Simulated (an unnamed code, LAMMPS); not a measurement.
# A frame of ionic liquid ethylammonium Br- from 410 K (144 atoms): where an added charge goes, part 3 of 4

Does an extra electron or hole in a frame of ionic liquid ethylammonium Br- from 410 K (144 atoms) stay spread out, or do the atoms trap it?

unnamed code; Kohn-Sham DFT, LDA, PAW (set soft_2), plane waves.

The cell: 24 C, 12 N, 96 H and 12 Br. The network of contacts between molecules at the start is that of the classical potential that made the cell. Only the Γ point is sampled, in a cell whose shortest periodic width is 12 Å. The liquid is relaxed first.

So far. Step 6 (An extra electron, atoms relaxed): The relaxation converged after 3 steps, 0.0134 eV below its start, with a largest force component of 0.045 eV/Å. Step 6 (An extra electron, atoms relaxed): An extra electron, atoms relaxed: the energy stands 3.58 eV above that of the reference, with a moment of 0.88 μB.

### 7. An extra electron, levels at the relaxed geometry

A single point at the new geometry gives levels and spin density.

File input.yaml:

```yaml
crystal:
  lattice:
    - [11.65456, 0.0, 0.0]
    - [0.0, 11.65456, 0.0]
    - [0.0, 0.0, 11.65456]
  atoms:
    - { symbol: C, position: [0.08597, 0.99135, 0.24341] }
    - { symbol: C, position: [0.01096, 0.07013, 0.31165] }
    - { symbol: "N", position: [0.05529, 0.18841, 0.30788] }
    - { symbol: H, position: [0.05382, 0.90234, 0.24522] }
    - { symbol: H, position: [0.17412, 0.99058, 0.27763] }
    - { symbol: H, position: [0.0916, 0.01942, 0.1531] }
    [... 132 atom lines left out ...]
    - { symbol: Br, position: [0.68245, 0.01013, 0.31097] }
    - { symbol: Br, position: [0.39645, 0.75042, 0.59355] }
    - { symbol: Br, position: [0.83924, 0.28186, 0.45949] }
    - { symbol: Br, position: [0.51334, 0.87948, 0.9382] }
    - { symbol: Br, position: [0.27223, 0.49701, 0.83308] }
    - { symbol: Br, position: [0.74212, 0.17107, 0.81331] }
total_charge: -1
kpoints:
  mp_grid: { grid: [1, 1, 1] }
hamiltonian:
  xc: lda
scf:
  occupations: { method: fermi_dirac, width: 0.01 }
  lower_state_search: "off"
output:
  forces: true
  stress: true
  populations: true
  dos:
    method: { smearing: { sigma: 0.08 } }
    de: 0.1
    projected: { site_lists: { Br: [Br], C: [C], H: [H], "N": ["N"] } }
  eigenvalues: true
  write_density: true
  write_potential: true
  volumetric_format: npy
magnetization:
  spin_polarized: true
  initial_magnetization: 1
```

Launch:

```
dft run input.yaml --threads 4 --pin off --max-ram 8192MiB --backend cpu --events-out ev --progress --plain --runs-dir out
```

Numbers of over 12 decimals in the logs are rounded to 6 here.

The program printed:

```text
[...]
Crystal: 144 atoms, lattice volume = 1583.025 Å³
Basis set: ecut = 420 eV, 31103 PW (Γ)
Bands: 313, of which v1, the nominal top of the filled ones, is band 169 counted from 1 (168 counted from 0)
Symmetry: 1 space group operations
[...]
k-points: 1
[...]
Starting moments: Σ|m| = 1 μB on 144 of 144 sites
[...]
SCF iter   1: F=—  HF=-44256.249223 eV  |F-HF|=—  |Δ(HF+E_count)|=         —  Δρ=5.11e-2 (↑5.09e-2 ↓5.11e-2)  dr2=2.00e2  dr2_m=5.14e-3  M=1.000 μB ∫|m|=1.008 μB  β_m=1.00  ethr=3.10e-3  ⟨swp⟩=6.0  Hψ=2984  notcnv=0  defer=82
[...]
SCF iter  15: F=-44184.575474 eV  HF=-44184.575474 eV  |F-HF|=1.31e-10  |Δ(HF+E_count)|=   5.14e-9  Δρ=9.92e-8 (↑9.92e-8 ↓9.67e-8)  dr2=6.09e-10  dr2_m=3.20e-11  M=0.880 μB ∫|m|=0.917 μB  ethr=2.11e-12  ⟨swp⟩=6.0  Hψ=2574  notcnv=0
SCF 1 converged in 15 iterations: F = -44184.575474 eV  dr2 = 6.09e-10
[...]
SCF converged after 15 iterations
Magnetization: 0.8804 μB (168.9402 up, 168.0598 down)
Absolute magnetization: 0.9188 μB (∫|ρ↑−ρ↓|, with the PAW one-centre terms)
[...]
Per-site moments (μB) at R_I (Å): [(0.000986713, 0.454609), (0.00151089, 0.455554), (0.00204984, 0.434772), (0.000101276, 0.455057), (0.000106275, [...]
Free energy (F): -44184.575474 eV
[...]
Internal energy: -44184.570945 eV  (E = F + TS)
E sigma→0 (E₀):  -44184.573209 eV
Entropy (-TS):   -0.004530 eV (-0.031 meV/atom)
Fermi energy:    3.564396 eV
[...]
--- Forces (eV/Å), atoms counted from 1 ---
  atom   1  C      0.00267731     0.00694801     0.01103817
  atom   2  C      0.00240238     0.00476903    -0.00090827
  atom   3  N      0.00503158    -0.01361068    -0.02687361
  atom   4  H     -0.00077962    -0.00040354    -0.00091658
  atom   5  H     -0.00580425     0.00116716    -0.00109576
  atom   6  H     -0.00070021    -0.00103589     0.00003922
  atom   7  H     -0.00076580    -0.00023458     0.00085840
  atom   8  H     -0.00116135    -0.00145330    -0.00084455
  atom   9  H     -0.00605624     0.00590466     0.01334827
  atom  10  H     -0.00198746     0.00104969     0.00333450
  atom  11  H     -0.00066048    -0.00008719     0.00571615
  atom  12  C     -0.00073884     0.00938600     0.00560362
  atom  13  C      0.00069540    -0.00142318     0.00066823
  atom  14  N     -0.01996540     0.00393869    -0.02411969
[...]
atom 143  Br     0.00617552     0.00593050     0.01015633
  atom 144  Br     0.00157186    -0.00425662     0.00272347
  max |Σ_I F_I| component: 1.89e-4 eV/Å
--- Stress (GPa, compression-positive) ---
       -0.649095      -0.061013      -0.040758
       -0.061013      -0.531292      -0.009165
       -0.040758      -0.009165      -0.542202
  P = ⅓ Tr σ = -0.5742 GPa (-5.742 kbar)
--- Band table (eV) ---
[...]
--- Löwdin populations: 144 sites ---
  site symbol       q [e]    m [muB]
     0      C      4.4967     0.0057
     1      C      4.1906     0.0078
     2      N      5.3609     0.0086
[...]
143     Br      7.5884     0.0012
  spilling = 0.010434 (of n_electrons = 337.000000)
```

Run time: 39 s. Hardware: 4 threads of Arm Neoverse V2, shared host; peak memory 2.8 GiB; 2.6 min of CPU time.

An extra electron, levels at the relaxed geometry: the energy stands 3.58 eV above that of the reference, with a moment of 0.88 μB.

The levels nearest the highest filled one (over half full), pooled over k-points and spins:

```tsv
level less the highest filled one (eV)	occupation
-4.43	1
-4.38	1
-4.37	1
0	0.94
0.0551	0.06
0.746	0
0.812	0
0.870	0
```

Spin density in the ac plane at fractional y = 0.004, with atoms of C and H and N and Br within 0.2 Å of it.

Ten even steps from '0' (-0.26 × 1e-3 e/Å³) to '9' (9.88 × 1e-3 e/Å³), each cell a mean:
```
000000000000110000000000000000000
000000000000100000000000000000000
000000000000000000000011100000000
000000000000000000000011111100000
000000000000000000000001111111100
000000000000000000000000111111110
000000000000000000000000001111110
000000000000000000000000000011100
000000100000000000000000000001100
000001110594000000000000025100000
000001110494000111100000014100000
000001110000001111111100000000000
000111110000001111111111000000000
000111111000000111110000000000000
000011111000000000000000000000000
100000000000000000000001100000001
100000000000000000000101100000001
000010000000000000000000000000000
000231000000000000000000000110000
000110000000000000000000011111100
000000000000000000000000001111100
000000000000000000000001100000000
000000000000000000000017810000000
000000000000011000000004400011000
```
Columns run along a (11.7 Å), rows up along c (11.7 Å). Atoms in or near the plane, at fractional coordinates: C at (0.09, 0.24), H at (0.17, 0.28), H at (0.09, 0.15), N at (0.31, 0.60), H at (0.32, 0.78), H at (0.22, 0.59), N at (0.77, 0.58), H at (0.85, 0.59), N at (0.74, 0.03), H at (0.92, 0.06), Br at (0.68, 0.31).

### 8. Neutral at the geometry of the electron

The neutral cell at the new geometry gives the energy of that geometry without the charge.

File input.yaml:

```yaml
crystal:
  lattice:
    - [11.65456, 0.0, 0.0]
    - [0.0, 11.65456, 0.0]
    - [0.0, 0.0, 11.65456]
  atoms:
    [... the 144 atom lines of step 7 ...]
kpoints:
  mp_grid: { grid: [1, 1, 1] }
hamiltonian:
  xc: lda
scf:
  occupations: { method: fixed }
output:
  forces: true
  stress: true
  populations: true
  dos:
    method: { smearing: { sigma: 0.08 } }
    de: 0.1
    projected: { site_lists: { Br: [Br], C: [C], H: [H], "N": ["N"] } }
  eigenvalues: true
```

The program printed:

```text
[...]
Crystal: 144 atoms, lattice volume = 1583.025 Å³
Basis set: ecut = 420 eV, 31103 PW (Γ)
Bands: 312, of which v1, the nominal top of the filled ones, is band 168 counted from 1 (167 counted from 0)
Symmetry: 1 space group operations
[...]
k-points: 1
[...]
SCF iter   1: F=—  HF=-44188.438551 eV  |F-HF|=—  |Δ(HF+E_count)|=         —  Δρ=8.37e-3  dr2=8.39e-1  ethr=1.77e-3  ⟨swp⟩=5.0  Hψ=1138  notcnv=0  defer=141
[...]
SCF iter   9: F=-44188.143998 eV  HF=-44188.143998 eV  |F-HF|=4.22e-9  |Δ(HF+E_count)|=   3.35e-8  Δρ=7.90e-7  dr2=1.10e-8  ethr=2.98e-11  ⟨swp⟩=4.0  Hψ=734  notcnv=0
SCF 1 converged in 9 iterations: F = -44188.143998 eV  dr2 = 1.10e-8
[...]
SCF converged after 9 iterations
Free energy (F): -44188.143998 eV
[...]
Internal energy: -44188.143998 eV  (E = F + TS)
E sigma→0 (E₀):  -44188.143998 eV
Fermi energy:    -0.778363 eV
[...]
--- Forces (eV/Å), atoms counted from 1 ---
  atom   1  C     -0.01376825    -0.02332409     0.00081061
  atom   2  C     -0.01863910    -0.00271917     0.00866109
  atom   3  N      0.00593692     0.03642433     0.01100298
  atom   4  H      0.01192228     0.02330760    -0.00550012
  atom   5  H      0.00870028     0.00645313     0.00412073
  atom   6  H      0.00165177     0.00198227    -0.00574128
  atom   7  H     -0.00953963    -0.00304912     0.00129815
  atom   8  H     -0.00119514    -0.00716164     0.01138774
  atom   9  H      0.01628872    -0.02657463    -0.00325704
  atom  10  H     -0.01432970     0.00286074    -0.01533969
  atom  11  H      0.01832666    -0.00207520    -0.00173959
  atom  12  C      0.02372162    -0.00488522    -0.02271871
  atom  13  C      0.02836048     0.02860121    -0.00571919
  atom  14  N      0.00402200     0.02400637     0.04075531
[...]
atom 143  Br     0.04055412     0.00385722     0.04097687
  atom 144  Br     0.00394125    -0.01231943     0.02689106
  max |Σ_I F_I| component: 1.36e-4 eV/Å
--- Stress (GPa, compression-positive) ---
       -0.751831      -0.068470      -0.056546
       -0.068470      -0.639932      -0.012633
       -0.056546      -0.012633      -0.654991
  P = ⅓ Tr σ = -0.6823 GPa (-6.823 kbar)
--- Band table (eV) ---
[...]
--- Löwdin populations: 144 sites ---
  site symbol       q [e]
     0      C      4.4905
     1      C      4.1832
     2      N      5.3534
[...]
143     Br      7.5868
  spilling = 0.009865 (of n_electrons = 336.000000)
```

It took 14 s on 4 threads; peak memory 1.8 GiB; 54 s of CPU time.

Neutral at the geometry of the electron: the energy stands 0.00762 eV above that of the reference.

### 9. An extra hole, atoms held

The electron count changes by one with the atoms held: a vertical process, on a uniform background, with spin and a narrow Fermi–Dirac smearing. Its energy against the neutral cell hangs on the program's zero of potential.

input.yaml, as its differences from that of step 8:

```diff
@@ -6,3 +6,4 @@
   atoms:
-    [... the 144 atom lines of step 7 ...]
+    [... the 144 atom lines of step 4 ...]
+total_charge: 1
 kpoints:
@@ -12,3 +13,4 @@
 scf:
-  occupations: { method: fixed }
+  occupations: { method: fermi_dirac, width: 0.01 }
+  lower_state_search: "off"
 output:
@@ -22 +24,7 @@
   eigenvalues: true
+  write_density: true
+  write_potential: true
+  volumetric_format: npy
+magnetization:
+  spin_polarized: true
+  initial_magnetization: 1
```

The program printed:

```text
[...]
Crystal: 144 atoms, lattice volume = 1583.025 Å³
Basis set: ecut = 420 eV, 31103 PW (Γ)
Bands: 312, of which v1, the nominal top of the filled ones, is band 168 counted from 1 (167 counted from 0)
Symmetry: 1 space group operations
[...]
k-points: 1
[... 12 lines on functional and potentials left out ...]
Starting moments: Σ|m| = 1 μB on 144 of 144 sites
[...]
SCF iter   1: F=—  HF=-44265.857356 eV  |F-HF|=—  |Δ(HF+E_count)|=         —  Δρ=5.33e-2 (↑5.24e-2 ↓5.33e-2)  dr2=2.20e2  dr2_m=1.88e-1  M=1.000 μB ∫|m|=1.043 μB  β_m=1.00  ethr=3.10e-3  ⟨swp⟩=6.0  Hψ=2904  notcnv=0  defer=80
[...]
SCF iter   2: F=—  HF=-44211.754387 eV  |F-HF|=—  |Δ(HF+E_count)|=         —  Δρ=3.10e-2 (↑3.05e-2 ↓3.10e-2)  dr2=6.76e1  dr2_m=1.57e-1  M=0.005 μB ∫|m|=0.126 μB  β_m=0.30  ethr=3.10e-3  ⟨swp⟩=3.0  Hψ=1086  notcnv=0  defer=272
[...]
spin=Collinear: Kerker preconditioning applied to the charge; magnetization (m = ρ↑ − ρ↓) channel mixes plain (no charge-response kernel on spin).
SCF iter   3: F=—  HF=-44200.762821 eV  |F-HF|=—  |Δ(HF+E_count)|=    1.10e1  Δρ=2.22e-2 (↑2.18e-2 ↓2.22e-2)  dr2=3.78e1  dr2_m=7.95e-2  M=0.054 μB ∫|m|=0.135 μB  β_m=0.30  ethr=3.10e-3  ⟨swp⟩=3.0  Hψ=977  notcnv=0  defer=272
SCF iter   4: F=—  HF=-44189.726359 eV  |F-HF|=—  |Δ(HF+E_count)|=    1.10e1  Δρ=8.80e-3 (↑8.57e-3 ↓8.80e-3)  dr2=8.21e0  dr2_m=4.13e-2  M=0.028 μB ∫|m|=0.092 μB  β_m=0.30  ethr=3.10e-3  ⟨swp⟩=5.0  Hψ=704  notcnv=0  defer=272
[...]
SCF iter  15: F=—  HF=-44187.199319 eV  |F-HF|=—  |Δ(HF+E_count)|=   1.20e-3  Δρ=1.41e-3 (↑3.70e-4 ↓1.41e-3)  dr2=1.57e-1  dr2_m=6.25e-3  M=0.952 μB ∫|m|=0.980 μB  β_m=0.30  ethr=3.60e-5  ⟨swp⟩=2.0  Hψ=368  notcnv=0  defer=272
[...]
spin-set hold released at iteration 15 (site moments' squared step at or under half its running peak, from the soft ceiling on): the magnetisation degrees of freedom join the quasi-Newton model from the next iteration; the mixer history was flushed
SCF iter  16: F=—  HF=-44187.194018 eV  |F-HF|=—  |Δ(HF+E_count)|=   5.30e-3  Δρ=6.93e-4 (↑3.24e-4 ↓6.93e-4)  dr2=3.34e-2  dr2_m=2.02e-3  M=0.989 μB ∫|m|=1.014 μB  β_m=0.29  ethr=3.60e-5  ⟨swp⟩=1.0  Hψ=352  notcnv=0  defer=272
SCF iter  17: F=—  HF=-44187.194114 eV  |F-HF|=—  |Δ(HF+E_count)|=   9.57e-5  Δρ=3.06e-4 (↑2.59e-4 ↓3.06e-4)  dr2=2.13e-2  dr2_m=4.78e-4  M=0.992 μB ∫|m|=1.018 μB  β_m=0.47  ethr=9.97e-6  ⟨swp⟩=1.0  Hψ=352  notcnv=0  defer=272
[...]
SCF iter  39: F=-44187.194386 eV  HF=-44187.194386 eV  |F-HF|=1.76e-8  |Δ(HF+E_count)|=  1.24e-10  Δρ=5.82e-7 (↑8.37e-8 ↓5.82e-7)  dr2=2.14e-8  dr2_m=1.18e-9  M=0.998 μB ∫|m|=1.027 μB  β_m=0.57  ethr=3.56e-12  ⟨swp⟩=6.0  Hψ=2387  notcnv=0
SCF iter  40: F=-44187.194386 eV  HF=-44187.194386 eV  |F-HF|=1.91e-9  |Δ(HF+E_count)|=   1.48e-9  Δρ=1.55e-7 (↑6.32e-8 ↓1.55e-7)  dr2=2.95e-9  dr2_m=7.43e-11  M=0.998 μB ∫|m|=1.027 μB  ethr=3.56e-12  ⟨swp⟩=6.0  Hψ=2289  notcnv=0
SCF 1 converged in 40 iterations: F = -44187.194386 eV  dr2 = 2.95e-9
[...]
SCF converged after 40 iterations
Magnetization: 0.9984 μB (167.9992 up, 167.0008 down)
Absolute magnetization: 1.0201 μB (∫|ρ↑−ρ↓|, with the PAW one-centre terms)
[...]
Per-site moments (μB) at R_I (Å): [(0.00117673, 0.454818), (0.000445778, 0.455616), (0.00120163, 0.434323), (0.000602721, 0.454818), (0.000117973, 0.454873), [...]
Free energy (F): -44187.194386 eV
[...]
Internal energy: -44187.178236 eV  (E = F + TS)
E sigma→0 (E₀):  -44187.186311 eV
Entropy (-TS):   -0.016150 eV (-0.112 meV/atom)
Fermi energy:    -1.063481 eV
[...]
Σ components = -44187.194386   (vs F -44187.194386, Δ=0.00e0)
--- Forces (eV/Å), atoms counted from 1 ---
  atom   1  C      0.01882943     0.02957387     0.02334327
  atom   2  C      0.00929682    -0.01259169    -0.00071296
  atom   3  N     -0.01765473    -0.00099351    -0.04484563
  atom   4  H     -0.01854902     0.00019803    -0.01158999
[...]
atom 144  Br     0.00074576     0.02030240    -0.01017522
  max |Σ_I F_I| component: 1.11e-4 eV/Å
--- Stress (GPa, compression-positive) ---
       -0.563684      -0.073625      -0.029869
       -0.073625      -0.443251       0.002672
       -0.029869       0.002672      -0.458892
  P = ⅓ Tr σ = -0.4886 GPa (-4.886 kbar)
--- Band table (eV) ---
[...]
--- Löwdin populations: 144 sites ---
  site symbol       q [e]    m [muB]
     0      C      4.4861     0.0041
     1      C      4.1798     0.0018
     2      N      5.3476     0.0034
[...]
143     Br      7.5173     0.0892
  spilling = 0.009736 (of n_electrons = 335.000000)
```

Wall time 60 s (4 threads); peak memory 2.8 GiB.

An extra hole, atoms held: the energy stands 0.957 eV above that of the reference, with a moment of 1.00 μB.

The levels nearest the highest filled one (over half full), pooled over k-points and spins:

```tsv
level less the highest filled one (eV)	occupation
-0.0594	0.999
-0.0365	0.988
-0.0196	0.938
0	0.681
0.0119	0.395
4.73	0
4.74	0
5.49	0
```

Spin density in the ac plane at fractional y = 0.003, with atoms of C and H and N and Br within 0.2 Å of it.

Values in units of 1e-3 e/Å³, 13 rows by 16 columns, each cell a mean:
```
 0.0  0.0  0.0  0.0  0.0  0.0  0.0  0.0  0.0  0.1  0.0  0.0  0.0  0.0  0.0  0.0
 0.0  0.0  0.0  0.0  0.0  0.0  0.0  0.0  0.1  0.1  0.0  0.0  0.1  0.1  0.0  0.0
 0.0  0.0  0.0  0.0  0.0  0.1  0.0  0.0  0.0  0.0  0.0  0.1  0.2  0.1  0.0  0.0
 0.1  0.1  0.0  0.0  0.0  0.1  0.0  0.0  0.0  0.0  0.0  0.0  0.0  0.0  0.0  0.0
 0.2  0.1  0.0  0.0  0.1  0.5  0.0  0.0  0.0  0.0  0.0  0.0  0.0  0.0  0.0  0.1
 0.4  0.4  0.0  0.0  0.2  0.5  0.0  0.0  0.0  0.0  0.0  0.0 -0.1  0.0  0.0  0.1
 0.1  0.1  0.0  0.0  0.0  0.0  0.0  0.0  0.0  0.0  0.0  0.0  0.0  0.0  0.0  0.0
 0.5  0.0  0.0  0.0  0.0  0.0  0.0  0.0  0.0  0.2  0.3  0.7  0.6  0.1  0.0  0.2
 0.2  0.1  0.1  0.0  0.0  0.0  0.1  0.1  0.2  3.3  4.9  2.0  4.0  0.3  0.0  0.1
 0.4  1.5  0.6  0.0  0.0  0.0  0.0  0.0  0.1  2.9  6.5  1.7  1.9  0.2  0.0  0.1
 0.3  2.7  0.8  0.0  0.0  0.0  0.0  0.0  0.0  0.2  0.4  0.0  0.0  0.0  0.0  0.0
 0.0  0.4  0.1  0.0  0.0  0.0  0.0  0.0  0.0  0.0  0.0  0.0  0.0  0.0  0.2  0.1
 0.0  0.0  0.0  0.0  0.0  0.0  0.0  0.0  0.0  0.0  0.0  0.5  0.4  0.0  0.3  0.1
```
Columns run along a (11.7 Å), rows up along c (11.7 Å). Atoms in or near the plane, at fractional coordinates: C at (0.09, 0.24), H at (0.17, 0.28), N at (0.31, 0.60), H at (0.33, 0.78), H at (0.22, 0.59), N at (0.77, 0.58), H at (0.86, 0.59), N at (0.74, 0.04), H at (0.92, 0.07), Br at (0.68, 0.31).

[end of part 3 of 4]

[Logs are printed without paths, hosts, clocks, repeated set-up lines and the standing remarks that a program may print on its own settings, such as how far it seeks lower states.]

[Hosts, paths, dates, database ids (printed as entryN), source tags and the programs' standing remarks are cut or masked in the printed files.]
